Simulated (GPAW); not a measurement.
# A Ag chain with two C atoms in line: relaxation, then transmission at several levels, part 2 of 3

Aim: the conductance of a Ag chain with two C atoms in line after relaxation, and whether geometry, basis or functional moves it most.

GPAW 26.7.0; GPAW LCAO, PAW setups; relaxation of the junction within the symmetry of its start, lead ends held (the session's first sound run).

So far, transmission at the Fermi level (one spin): step 3 (double-zeta polarised basis) 0.203. Also open channels of the lead at the Fermi level (one spin): step 3 1.

### 4. Single-zeta polarised basis

Level of this step: GPAW LCAO, PAW setups; Landauer transmission from Green's functions with principal layers (ASE), zero bias (GPAW).

One radial function a shell plus polarisation makes the matrices smaller; the question is what that costs.

File run.py:

```python
import json
import numpy as np
from ase import Atoms
from ase.transport.calculators import TransportCalculator
from gpaw import GPAW, FermiDirac
from gpaw.lcao.tools import get_lcao_hamiltonian
from scipy.linalg import eigh

# The junction with lead layers at both ends, along the third cell vector
device = Atoms(
    ['Ag', 'Ag', 'Ag', 'Ag', 'Ag', 'Ag', 'Ag', 'C', 'C', 'Ag', 'Ag', 'Ag', 'Ag', 'Ag', 'Ag', 'Ag'],
    positions=[
        [4.50000, 4.50000, 1.33000],
        [4.50000, 4.50000, 3.99000],
        [4.50000, 4.50000, 6.65000],
        [4.50000, 4.50000, 9.31000],
        [4.50000, 4.50000, 11.97000],
        [4.50000, 4.50000, 14.63000],
        [4.50000, 4.50000, 17.23095],
        [4.50000, 4.50000, 19.21052],
        [4.50000, 4.50000, 20.47788],
        [4.50000, 4.50000, 22.45745],
        [4.50000, 4.50000, 25.05840],
        [4.50000, 4.50000, 27.71840],
        [4.50000, 4.50000, 30.37840],
        [4.50000, 4.50000, 33.03840],
        [4.50000, 4.50000, 35.69840],
        [4.50000, 4.50000, 38.35840]],
    cell=[[9.0, 0.0, 0.0], [0.0, 9.0, 0.0], [0.0, 0.0, 39.6884]],
    pbc=True)

# One principal layer of the lead: the first 4 atoms of the device
lead = Atoms(
    ['Ag', 'Ag', 'Ag', 'Ag'],
    positions=[
        [4.50000, 4.50000, 1.33000],
        [4.50000, 4.50000, 3.99000],
        [4.50000, 4.50000, 6.65000],
        [4.50000, 4.50000, 9.31000]],
    cell=[[9.0, 0.0, 0.0], [0.0, 9.0, 0.0], [0.0, 0.0, 10.64]],
    pbc=True)

settings = dict(mode='lcao', basis='szp(dzp)', xc='PBE', h=0.2,
                occupations=FermiDirac(0.1), maxiter=250,
                mixer=dict(beta=0.1, nmaxold=8, weight=100.0),
                convergence=dict(density=0.0001))
energies = np.arange(-2, 2 + 1e-9, 0.025)
eta = 0.0001
n1, n2 = 1, 1
# k and -k transmit alike, so half of the mesh across the current serves
mesh = [(i, j) for i in range(n1) for j in range(n2) if (i, j) <= (-i % n1, -j % n2)]
weights = np.array([1 if (i, j) == (-i % n1, -j % n2) else 2 for i, j in mesh]) / (n1 * n2)

# [... helper functions left out ...]
fermi_lead = ground_state(lead, (1, 1, 11), 'lead.txt')
fermi_device = ground_state(device, (1, 1, 2), 'device.txt')
# [... loop over the mesh left out, but for ...]
        # Shift the lead onto the potential of the device's first layer
        shift = ((H[:, 0, 0] - H0[:, 0, 0]) / S0[0, 0]).real.mean()
# [...]
kT = 8.617333e-5 * 300
bias = [0.1, 0.2, 0.5, 1.0, 1.5, 2.0]
# [... integrals and printing left out ...]
```

On the command line:

```console
> OMP_NUM_THREADS=1 OPENBLAS_NUM_THREADS=1 python run.py
```

What it wrote:

```text
basis functions: device 228, principal layer 60
Fermi level: lead -3.7331 eV, device -4.0469 eV; lead shifted by -0.0007 eV
largest coupling past the next layer 3.56e-05 eV, largest misfit of the first layer 0.099 eV
  E-E_F (eV)   T (one spin)  channels
    -2.000    2.8230e-01    3.0000
    -1.975    2.5710e-01    3.0000
    -1.950    2.3180e-01    3.0000
    -1.925    2.0698e-01    3.0000
    -1.900    1.8328e-01    3.0000
    -1.875    1.6129e-01    3.0000
    -1.850    1.4135e-01    3.0000
    -1.825    1.2344e-01    3.0000
    -1.800    1.0700e-01    3.0000
    -1.775    8.9825e-02    3.0000
    -1.750    5.9964e-02    1.0000
    -1.725    5.4033e-02    1.0000
    -1.700    4.8171e-02    1.0000
    -1.675    4.2313e-02    1.0000
    -1.650    3.6142e-02    1.0000
    -1.625    2.8625e-02    1.0000
[...]
1.825    4.0878e-02    1.0000
     1.850    4.0741e-02    1.0000
     1.875    4.0610e-02    1.0000
     1.900    4.0483e-02    1.0000
     1.925    4.0359e-02    1.0000
     1.950    4.0239e-02    1.0000
     1.975    4.0121e-02    1.0000
     2.000    4.0005e-02    1.0000
conductance at 300 K: 0.17844 G0 a cell; thermopower 15.52 uV/K
current from the zero-bias T(E) at 0.1 V: 1.3847 uA
current from the zero-bias T(E) at 0.2 V: 2.7824 uA
current from the zero-bias T(E) at 0.5 V: 7.244 uA
current from the zero-bias T(E) at 1.0 V: 19.331 uA
current from the zero-bias T(E) at 1.5 V: 31.464 uA
current from the zero-bias T(E) at 2.0 V: 33.54 uA
```

The job ended after 71 s (1 thread of Arm Neoverse V1, shared host; peak memory 1.4 GiB).

Numbers from this step:

```yaml
conductance: 0.1784 G₀
thermopower: 15.52 μV/K
largest_misfit_of_the_first_principal_layer: 0.09902 eV
shift_that_aligns_the_lead: -7.25e-4 eV
basis_functions_of_the_junction: 228
basis_functions_of_a_principal_layer: 60
transmission_at_the_fermi_level_one_spin: 0.1778
```

One spin. Table of transmission, zone mean by energy, zero at the Fermi level:

energy (eV), transmission, zone mean and a bar:
```
   -2.000      0.282 #########
   -1.900      0.183 ######
   -1.800      0.107 ###
   -1.700      0.048 #
   -1.600      0.016 
   -1.500      0.000 
   -1.400      0.000 
   -1.300      0.000 
   -1.200      0.000 
   -1.100      0.000 
   -1.000      0.005 
   -0.900      0.027 #
   -0.800      0.082 ##
   -0.700      0.245 #######
   -0.600      0.714 ######################
   -0.525      0.993 ##############################
   -0.500      0.935 ############################
   -0.400      0.546 #################
   -0.300      0.355 ###########
   -0.200      0.270 ########
   -0.100      0.219 #######
    0.000      0.178 #####
    0.100      0.143 ####
    0.200      0.116 ###
    0.300      0.095 ###
    0.400      0.080 ##
    0.500      0.070 ##
    0.600      0.063 ##
    0.700      0.058 ##
    0.800      0.055 ##
    0.900      0.052 ##
    1.000      0.050 ##
    1.100      0.048 #
    1.200      0.047 #
    1.300      0.045 #
    1.400      0.044 #
    1.500      0.043 #
    1.600      0.042 #
    1.700      0.042 #
    1.800      0.041 #
    1.900      0.040 #
    2.000      0.040 #
```

Crossings of the lead's bands, unfolded to its shortest repeat. Table of open channels, zone mean by energy, zero at the Fermi level:

```
energy (eV)  open channels, zone mean
     -2.000                         3
     -1.900                         3
     -1.800                         3
     -1.700                         1
     -1.600                         1
     -1.500                         0
     -1.400                         0
     -1.300                         0
     -1.200                         0
     -1.100                         0
     -1.000                         1
     -0.900                         1
     -0.800                         1
     -0.700                         1
     -0.600                         1
     -0.500                         1
     -0.400                         1
     -0.300                         1
     -0.200                         1
     -0.100                         1
      0.000                         1
      0.100                         1
      0.200                         1
      0.300                         1
      0.400                         1
      0.500                         1
      0.600                         1
      0.700                         1
      0.800                         1
      0.900                         1
      1.000                         1
      1.100                         1
      1.200                         1
      1.300                         1
      1.400                         1
      1.500                         1
      1.600                         1
      1.700                         1
      1.800                         1
      1.900                         1
      2.000                         1
```

Not self-consistent under bias; the bias window is split evenly. Table of current through one cell, from the zero-bias transmission by bias:

```
bias (V)  current through one cell, from the zero-bias transmission (μA)
   0.100                                                            1.38
   0.200                                                            2.78
   0.500                                                            7.24
   1.000                                                            19.3
   1.500                                                            31.5
   2.000                                                            33.5
```

Transmission of the three most open eigenchannels against energy, zero at the Fermi level:

```
energy (eV)  channel 1  channel 2  channel 3
     -2.000      0.110     0.0861     0.0861
     -1.900     0.0930     0.0451     0.0451
     -1.800     0.0718     0.0176     0.0176
     -1.700     0.0482    5.9e-10    5.3e-12
     -1.600     0.0162    5.9e-10          0
     -1.500    6.0e-10    2.5e-12          0
     -1.400    6.2e-10          0          0
     -1.300    6.6e-10          0          0
     -1.200    4.6e-10          0          0
     -1.100    2.6e-10    1.1e-11          0
     -1.000    0.00464    4.1e-10          0
     -0.900     0.0267    5.9e-10          0
     -0.800     0.0823    6.2e-10          0
     -0.700      0.245    6.5e-10          0
     -0.600      0.714    6.6e-10          0
     -0.500      0.935    6.7e-10          0
     -0.400      0.546    6.8e-10          0
     -0.300      0.355    6.9e-10          0
     -0.200      0.270    6.9e-10          0
     -0.100      0.219    7.0e-10          0
      0.000      0.178    7.0e-10          0
      0.100      0.143    7.0e-10          0
      0.200      0.116    7.1e-10          0
      0.300     0.0950    7.1e-10          0
      0.400     0.0804    7.1e-10          0
      0.500     0.0703    7.0e-10          0
      0.600     0.0632    7.0e-10          0
      0.700     0.0583    7.0e-10          0
      0.800     0.0548    6.9e-10          0
      0.900     0.0521    6.8e-10          0
      1.000     0.0500    6.8e-10          0
      1.100     0.0483    6.7e-10          0
      1.200     0.0467    6.6e-10          0
      1.300     0.0454    6.6e-10          0
      1.400     0.0443    6.5e-10          0
      1.500     0.0432    6.4e-10          0
      1.600     0.0424    6.4e-10          0
      1.700     0.0416    6.3e-10          0
      1.800     0.0410    6.2e-10          0
      1.900     0.0405    6.2e-10          0
      2.000     0.0400    6.1e-10          0
```

The conductance, 0.178 G₀, lies 13 % below that of the dzp run.

### 5. GPAW, sz: basis = "sz(dzp)"

One function for each valence shell of the setup, as for a first survey of a large system.

run.py, as its differences from that of step 4:

```diff
@@ -42,3 +42,3 @@
 
-settings = dict(mode='lcao', basis='szp(dzp)', xc='PBE', h=0.2,
+settings = dict(mode='lcao', basis='sz(dzp)', xc='PBE', h=0.2,
                 occupations=FermiDirac(0.1), maxiter=250,
```

What it wrote:

```text
basis functions: device 176, principal layer 48
Fermi level: lead -3.7330 eV, device -4.0768 eV; lead shifted by -0.0065 eV
largest coupling past the next layer 3.59e-05 eV, largest misfit of the first layer 0.054 eV
  E-E_F (eV)   T (one spin)  channels
    -2.000    6.1851e-01    3.0000
    -1.975    5.8472e-01    3.0000
    -1.950    5.4877e-01    3.0000
[...]
1.975    5.2547e-02    1.0000
     2.000    5.2453e-02    1.0000
conductance at 300 K: 0.2359 G0 a cell; thermopower 21.65 uV/K
current from the zero-bias T(E) at 0.1 V: 1.8369 uA
current from the zero-bias T(E) at 0.2 V: 3.7304 uA
current from the zero-bias T(E) at 0.5 V: 10.539 uA
current from the zero-bias T(E) at 1.0 V: 27.004 uA
current from the zero-bias T(E) at 1.5 V: 31.845 uA
current from the zero-bias T(E) at 2.0 V: 33.624 uA
```

Run time: 54 s. Hardware: 1 thread; peak memory 1.3 GiB.

This step gave:

```yaml
conductance: 0.2359 G₀
thermopower: 21.65 μV/K
largest_coupling_past_the_next_principal_layer: 3.59e-5 eV
largest_misfit_of_the_first_principal_layer: 0.05378 eV
shift_that_aligns_the_lead: -0.006502 eV
basis_functions_of_the_junction: 176
basis_functions_of_a_principal_layer: 48
transmission_at_the_fermi_level_one_spin: 0.2329
```

The conductance, 0.236 G₀, lies 15 % above that of the dzp run.

### 6. revPBE in the dzp basis: xc = "revPBE"

Back in the dzp basis, the functional changes from PBE to revPBE, to set the spread between functionals beside that between bases.

run.py, as its differences from that of step 5:

```diff
@@ -42,3 +42,3 @@
 
-settings = dict(mode='lcao', basis='sz(dzp)', xc='PBE', h=0.2,
+settings = dict(mode='lcao', basis='dzp', xc='revPBE', h=0.2,
                 occupations=FermiDirac(0.1), maxiter=250,
```

What it wrote:

```text
basis functions: device 404, principal layer 108
Fermi level: lead -3.6275 eV, device -3.8865 eV; lead shifted by -0.0002 eV
largest coupling past the next layer 3.58e-05 eV, largest misfit of the first layer 0.087 eV
  E-E_F (eV)   T (one spin)  [channel counts left out]
    -2.000    2.8653e-01
    -1.975    2.4822e-01
    -1.950    2.1212e-01
[...]
1.975    3.7802e-02
     2.000    3.7580e-02
conductance at 300 K: 0.20091 G0 a cell; thermopower 16.11 uV/K
current from the zero-bias T(E) at 0.1 V: 1.5596 uA
current from the zero-bias T(E) at 0.2 V: 3.1375 uA
current from the zero-bias T(E) at 0.5 V: 8.2311 uA
current from the zero-bias T(E) at 1.0 V: 21.817 uA
current from the zero-bias T(E) at 1.5 V: 33.929 uA
current from the zero-bias T(E) at 2.0 V: 36.199 uA
```

Wall time 2.2 min (1 thread); peak memory 1.4 GiB.

This step gave:

* conductance: 0.2009 G₀
* thermopower: 16.11 μV/K
* largest coupling past the next principal layer: 3.58e-5 eV
* largest misfit of the first principal layer: 0.08683 eV
* shift that aligns the lead: -2.18e-4 eV
* basis functions of the junction: 404
* basis functions of a principal layer: 108
* transmission at the Fermi level (one spin): 0.1999

One spin. Transmission, zone mean against energy, zero at the Fermi level:

```
energy (eV)  transmission, zone mean
     -2.000                    0.287
     -1.900                    0.145
     -1.800                   0.0478
     -1.700                   0.0181
     -1.600                   1.8e-9
     -1.500                   1.8e-9
     -1.400                   1.9e-9
     -1.300                   2.0e-9
     -1.200                   1.1e-9
     -1.100                   1.4e-9
     -1.000                  0.00540
     -0.900                   0.0323
     -0.800                   0.0923
     -0.700                    0.249
     -0.600                    0.673
     -0.525                    0.993
     -0.500                    0.978
     -0.400                    0.635
     -0.300                    0.416
     -0.200                    0.312
     -0.100                    0.248
      0.000                    0.200
      0.100                    0.160
      0.200                    0.129
      0.300                    0.106
      0.400                   0.0897
      0.500                   0.0780
      0.600                   0.0697
      0.700                   0.0638
      0.800                   0.0593
      0.900                   0.0558
      1.000                   0.0529
      1.100                   0.0505
      1.200                   0.0483
      1.300                   0.0464
      1.400                   0.0447
      1.500                   0.0431
      1.600                   0.0418
      1.700                   0.0406
      1.800                   0.0395
      1.900                   0.0385
      2.000                   0.0376
```

The conductance, 0.201 G₀, lies 1.7 % below that of the dzp run.

### 7. Without the relaxation: geometry = "as built"

The dzp basis with PBE on the structure as first built shows what the relaxation was worth.

run.py, as its differences from that of step 6:

```diff
@@ -18,6 +18,6 @@
         [4.50000, 4.50000, 14.63000],
-        [4.50000, 4.50000, 17.23095],
-        [4.50000, 4.50000, 19.21052],
-        [4.50000, 4.50000, 20.47788],
-        [4.50000, 4.50000, 22.45745],
+        [4.50000, 4.50000, 17.29000],
+        [4.50000, 4.50000, 19.20420],
+        [4.50000, 4.50000, 20.48420],
+        [4.50000, 4.50000, 22.39840],
         [4.50000, 4.50000, 25.05840],
@@ -42,3 +42,3 @@
 
-settings = dict(mode='lcao', basis='dzp', xc='revPBE', h=0.2,
+settings = dict(mode='lcao', basis='dzp', xc='PBE', h=0.2,
                 occupations=FermiDirac(0.1), maxiter=250,
```

What it wrote:

```text
basis functions: device 404, principal layer 108
Fermi level: lead -3.7843 eV, device -4.0240 eV; lead shifted by 0.0002 eV
largest coupling past the next layer 3.56e-05 eV, largest misfit of the first layer 0.084 eV
  E-E_F (eV)   T (one spin)  channels
    -2.000    1.3655e-01    3.0000
    -1.975    1.2444e-01    3.0000
    -1.950    1.1284e-01    3.0000
[...]
1.975    4.0062e-02    1.0000
     2.000    3.9797e-02    1.0000
conductance at 300 K: 0.21521 G0 a cell; thermopower 15.05 uV/K
current from the zero-bias T(E) at 0.1 V: 1.6697 uA
current from the zero-bias T(E) at 0.2 V: 3.3531 uA
current from the zero-bias T(E) at 0.5 V: 8.6804 uA
current from the zero-bias T(E) at 1.0 V: 21.81 uA
current from the zero-bias T(E) at 1.5 V: 35.982 uA
current from the zero-bias T(E) at 2.0 V: 38.927 uA
```

Elapsed: 2.2 min, on 1 thread; peak memory 1.4 GiB.

This step gave:

```yaml
conductance: 0.2152 G₀
thermopower: 15.05 μV/K
largest_coupling_past_the_next_principal_layer: 3.56e-5 eV
largest_misfit_of_the_first_principal_layer: 0.08421 eV
shift_that_aligns_the_lead: 2.36e-4 eV
transmission_at_the_fermi_level_one_spin: 0.2145
```

One spin. The transmission, zone mean by energy, zero at the Fermi level:

energy (eV), transmission, zone mean and a bar:
```
   -2.000      0.137 ####
   -1.900      0.091 ###
   -1.800      0.051 ##
   -1.700      0.028 #
   -1.600      0.000 
   -1.500      0.000 
   -1.400      0.000 
   -1.300      0.000 
   -1.200      0.000 
   -1.100      0.000 
   -1.000      0.007 
   -0.900      0.048 #
   -0.800      0.140 ####
   -0.700      0.371 ###########
   -0.600      0.851 ##########################
   -0.550      0.995 ##############################
   -0.500      0.913 ############################
   -0.400      0.587 ##################
   -0.300      0.408 ############
   -0.200      0.320 ##########
   -0.100      0.262 ########
    0.000      0.215 ######
    0.100      0.174 #####
    0.200      0.141 ####
    0.300      0.116 ###
    0.400      0.098 ###
    0.500      0.085 ###
    0.600      0.076 ##
    0.700      0.069 ##
    0.800      0.064 ##
    0.900      0.060 ##
    1.000      0.057 ##
    1.100      0.054 ##
    1.200      0.052 ##
    1.300      0.050 ##
    1.400      0.048 #
    1.500      0.046 #
    1.600      0.045 #
    1.700      0.043 #
    1.800      0.042 #
    1.900      0.041 #
    2.000      0.040 #
```

The conductance, 0.215 G₀, lies 5.3 % above that of the dzp run.

### 8. Cost and result by level

Times are for 1 thread of Arm Neoverse V1, shared host. Results by setting:

```
no.         run  conductance (G₀)     time  memory (GiB)
  1         dzp            0.2043  2.2 min           1.4
  2         szp            0.1784     71 s           1.4
  3          sz            0.2359     54 s           1.3
  4  dzp revPBE            0.2009  2.2 min           1.4
  5     asbuilt            0.2152  2.2 min           1.4
```

### 9. The levels side by side

The curves are compared point by point over the common energies.

This step: comparison of transmission and cost over codes, levels and geometry (GPAW 26.7.0).

Ladder, by row:

```
      step  code  T at the Fermi level (sum over the listed spins)  conductance (G0)  r.m.s. T(E) from the first  wall time (s)  peak memory (GiB)  threads
       dzp  GPAW                                            0.2033            0.2043                           0          130.1               1.44        1
       szp  GPAW                                            0.1778            0.1784                      0.0292           70.8               1.38        1
        sz  GPAW                                            0.2329            0.2359                      0.1603          54.12               1.33        1
dzp-revPBE  GPAW                                            0.1999            0.2009                     0.01944          130.2               1.44        1
   asbuilt  GPAW                                            0.2145            0.2152                     0.05123            133               1.44        1
```

The transmission, zone mean, sum over the listed spins by energy, zero at the Fermi level:

```
energy (eV)      dzp      szp       sz  dzp-revPBE  asbuilt
    -2.0000    0.368    0.282    0.619       0.287    0.137
    -1.7500   0.0508   0.0600    0.252      0.0349   0.0354
    -1.5000   1.7e-9  6.0e-10   0.0432      1.8e-9   2.2e-9
    -1.2500   1.9e-9  7.7e-10  4.9e-13      2.2e-9   3.3e-9
    -1.0500  0.00882   1.1e-4    0.322     0.00174   0.0127
    -1.0000  0.00727  0.00464   0.0133     0.00540  0.00736
    -0.7500    0.160    0.141   0.0478       0.151    0.229
    -0.5000    0.985    0.935    0.437       0.978    0.913
    -0.3750    0.578    0.481    0.991       0.563    0.529
    -0.2500    0.364    0.305    0.574       0.356    0.358
     0.0000    0.203    0.178    0.233       0.200    0.215
     0.2500    0.117    0.104    0.124       0.117    0.127
     0.5000   0.0773   0.0703   0.0821      0.0780   0.0849
     0.7500   0.0602   0.0564   0.0667      0.0614   0.0665
     1.0000   0.0516   0.0500   0.0606      0.0529   0.0571
     1.2500   0.0459   0.0461   0.0575      0.0474   0.0509
     1.5000   0.0417   0.0432   0.0552      0.0431   0.0462
     1.7500   0.0386   0.0413   0.0535      0.0400   0.0426
     2.0000   0.0361   0.0400   0.0525      0.0376   0.0398
```

(Part 2 of 3 ends here.)

[Logs are printed without paths, hosts, clocks, repeated set-up lines and the standing remarks that a program may print on its own settings, such as how far it seeks lower states.]

[Hosts, paths, dates, database ids (printed as entryN), source tags and the programs' standing remarks are cut or masked in the printed files.]
